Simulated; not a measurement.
Computed results, one entry a study.

**Work function of Zr(0001): what the settings cost and change**

The cell holds 7 atoms: 7 Zr. Its edges and angles: a = 3.230 Å, b = 3.230 Å, c = 33.436 Å, α = 90.0°, β = 90.0°, γ = 60.0°. Vacuum lies along c.

```
Zr
1.0
     3.23000    0.00000    0.00000
     1.61500    2.79726    0.00000
     0.00000    0.00000   33.43617
Zr
7
Direct
  0.00000 0.00000 0.26917
  0.66667 0.66667 0.34611
  0.00000 0.00000 0.42306
  0.66667 0.66667 0.50000
  0.00000 0.00000 0.57694
  0.66667 0.66667 0.65389
  0.00000 0.00000 0.73083
```

| Property | Result |
| --- | --- |
| method | plane-wave DFT, PBE, built-in PAW |
| program | unnamed code |
| settings of one run | metal Zr, face 0001, setting cutoff 200 eV |
| cost | 13 runs, 12 min in all on 2 threads of Arm Neoverse N1, shared host (the runs of this entry) |
| notes | The program’s warnings: cutoff below recommended, model core unresolved on the dense grid and vacuum density over bound. Against the finest mesh, 22 points along a, the coarser ones are off by +0.11 (3), -0.02 (5) and +0.00 (10) eV. The ladder’s slabs use the tabulated experimental lattice constant (two decimals; a low-temperature value for the alkali metals). |
| work function, cutoff 420 eV | 4.192 eV |
| work function, cutoff 600 eV | 4.192 eV |
| work function, mesh 3x3 | 4.299 eV |
| work function, mesh 5x5 | 4.176 eV |

The run at the highest cutoff gives 4.19 eV, and the settings tried spread the value from 4.18 to 4.30 eV. Against 600 eV, a cutoff of 200 eV is off by +0.024 eV.

[Logs are printed without paths, hosts, clocks, repeated set-up lines and the standing remarks that a program may print on its own settings, such as how far it seeks lower states.]

[Hosts, paths, dates, database ids (printed as entryN), source tags and the programs' standing remarks are cut or masked in the printed files.]

[Maps of the electrostatic potential energy from the program leave out the sawtooth potential of an applied field or a dipole correction, so their vacuum need not be flat; planar profiles and work functions include it.]
